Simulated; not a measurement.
```
LaB3: relaxing a made-up structure
1.0
     3.88956    0.00000    0.00000
     0.00000    3.88956    0.00000
     0.00000    0.00000    3.88956
La B
1 3
Direct
  0.00000 0.00000 0.00000
  0.50000 0.00000 0.50000
  0.50000 0.50000 0.00000
  0.00000 0.50000 0.50000
# method: DFT, PBE, plane-wave PAW, files of the set soft_1, scalar-relativistic, no spin, cell and ions relaxed at zero pressure; PAW set soft_1
# program: unnamed code
# settings: cutoff 420 eV, 7×7×7 k-mesh, Fermi-Dirac occupations, smearing width 0.05 eV, PAW set soft 1
# cost: 1 run, 3.3 s in all on 4 threads of Arm Neoverse V1, shared host (the runs of this entry)
# notes: Spin-orbit coupling is left out, which can matter for elements this heavy.
# space group, relaxed: Pm-3m
# conventional cell: a = 3.890, b = 3.890, c = 3.890 Å; α = 90.0°, β = 90.0°, γ = 90.0°
# volume per atom: 14.71 Å³ (guess 12.95)
```

[Logs are printed without paths, hosts, clocks, repeated set-up lines and the standing remarks that a program may print on its own settings, such as how far it seeks lower states.]

[Hosts, paths, dates, database ids (printed as entryN), source tags and the programs' standing remarks are cut or masked in the printed files.]
